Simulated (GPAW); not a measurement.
Planning a run of GPAW 26.7.0 on CaO (honeycomb monolayer). The input:

```python
import json
import numpy as np
from gpaw.mpi import world
from gpaw import GPAW

calc = GPAW('gs.gpw').fixed_density(kpts={'size': (9, 9, 1), 'gamma': True},
    nbands=267,
    convergence={'bands': 229},
    txt='nscf.txt')
calc.write('full.gpw', mode='all')
res = {}
kpts = calc.get_ibz_k_points()
res['kpts'] = kpts
res['eigenvalues'] = [calc.get_eigenvalues(kpt=k) for k in range(len(kpts))]
res['n_electrons'] = calc.get_number_of_electrons()

if world.rank == 0:
    with open('result.json', 'w') as f:
        json.dump(res, f, default=lambda x: x.tolist())
```

```sh
mpirun -n 4 gpaw python run.py
```

The stored states that it reads are on a 9×9×1 mesh. The cell holds 2 atoms: 1 Ca and 1 O. Its edges and angles: a = 3.703 Å, b = 3.703 Å, c = 11.400 Å, α = 90.0°, β = 90.0°, γ = 120.0°. Vacuum lies along c.

**Question.** How long will it take on 4 MPI ranks of Arm Neoverse V1, shared host, and how much memory?

It took 2.5 min; on shared hardware allow 74 s to 4.9 min. Peak host memory was 1.2 GiB.

[Paths, hosts, dates, memory and timing lines, banners, echoed tables and standing remarks are left out of the program output.]

[Logs are printed without paths, hosts, clocks, repeated set-up lines and the standing remarks that a program may print on its own settings, such as how far it seeks lower states.]

[Runs of the session that timed out or met a known fault of the program may be left out.]

[Hosts, paths, dates, database ids (printed as entryN), source tags and the programs' standing remarks are cut or masked in the printed files.]
